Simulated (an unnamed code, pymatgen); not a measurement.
# Indexing a powder pattern

Radiation: neutrons of λ = 1.5402 Å. One phase. It contains Cu, Ni, Na and O.

Simulated with pymatgen: kinematic powder neutron diffraction, constant wavelength, bound coherent scattering lengths of natural elements, Lorentz factor 1/(sin² θ cos θ), nuclear scattering alone; no thermal factor. In this Laue class inequivalent planes fall at the same angle; a line is named by one strong member, which may differ between radiations. Listed are lines of intensity 1 or more between 5° and 80°.

| 2θ (°) | d (Å) | I |
| --- | --- | --- |
| 8.393 | 10.5236 | 3.0 |
| 16.832 | 5.2618 | 30.3 |
| 34.041 | 2.6309 | 1.3 |
| 34.821 | 2.5738 | 4.2 |
| 41.449 | 2.1762 | 100.0 |
| 53.668 | 1.7060 | 22.9 |
| 58.596 | 1.5737 | 40.4 |
| 61.503 | 1.5061 | 58.0 |
| 64.261 | 1.4480 | 16.1 |
| 69.531 | 1.3505 | 5.4 |
| 71.666 | 1.3155 | 5.7 |
| 72.197 | 1.3071 | 2.3 |
| 72.659 | 1.2999 | 1.3 |
| 75.538 | 1.2574 | 19.7 |
| 76.900 | 1.2384 | 38.7 |

**Task.** Index the lines, give the cell and say what the absences tell of the space group.

A cell with hexagonal axes accounts for every line: 1/d² = 4(h² + hk + k²)/(3a²) + l²/c². Least squares over the listed lines gives 4/(3a²) = 0.146948 and 1/c² = 0.001003 Å⁻².

```
2θ (°)  1/d² obs     hkl  1/d² calc
 8.393   0.00903     003    0.00903
16.832   0.03612     006    0.03612
34.041   0.14447  0 0 12    0.14447
34.821   0.15096     012    0.15096
41.449   0.21116     018    0.21116
53.668   0.34359  0 1 14    0.34359
58.596   0.40378  1 0 16    0.40379
61.503   0.44084     110    0.44084
64.261   0.47696     116    0.47696
69.531   0.54826  0 1 20    0.54826
71.666   0.57789  0 0 24    0.57789
72.197   0.58532  1 1 12    0.58532
72.659   0.59180     202    0.59181
75.538   0.63254  1 0 22    0.63254
76.900   0.65201     208    0.65200
```

Cell: a = 3.0122 Å, c = 31.5709 Å; volume 248.1 Å³.

All indices obey -h+k+l=3n, so the lattice is rhombohedrally centred (R). The space group sets no further condition on zones or rows. Absences alone leave R3, R-3, R32, R3m and R-3m; intensities must choose among them.

The lines alone don't give the cell's content. In the model, 3 formula units of Na2CuNiO4 fill the cell, 10.3 Å³ a site, density 4.66 g/cm³.

The structure behind the pattern is Na2CuNiO4 in R-3m (no. 166):

```
site  atom    x    y       z
  3b    Cu  2/3  1/3     5/6
  3a    Ni    0    0       0
  6c    Na    0    0  0.7500
  6c     O  2/3  1/3  0.6976
  6c     O    0    0  0.8673
```

The structure is made up (other elements in a known structure type) and was relaxed with DFT (PBE) in that symmetry; it need not be stable.

What the underlying runs cost (Na2CuNiO4), all on 4 threads of Arm Neoverse V2, shared host:

| program | run | level | atoms | k-mesh | cutoff | wall time |
| --- | --- | --- | --- | --- | --- | --- |
| pymatgen | neutron powder pattern | – | – | – | – | 1.4 s |
| unnamed code | cell relaxation | PBE, spin-polarised | 8 | 10×10×10 | 420 eV | 3.1 min |

[Logs are printed without paths, hosts, clocks, repeated set-up lines and the standing remarks that a program may print on its own settings, such as how far it seeks lower states.]

[A formula made up here can match a known compound.]
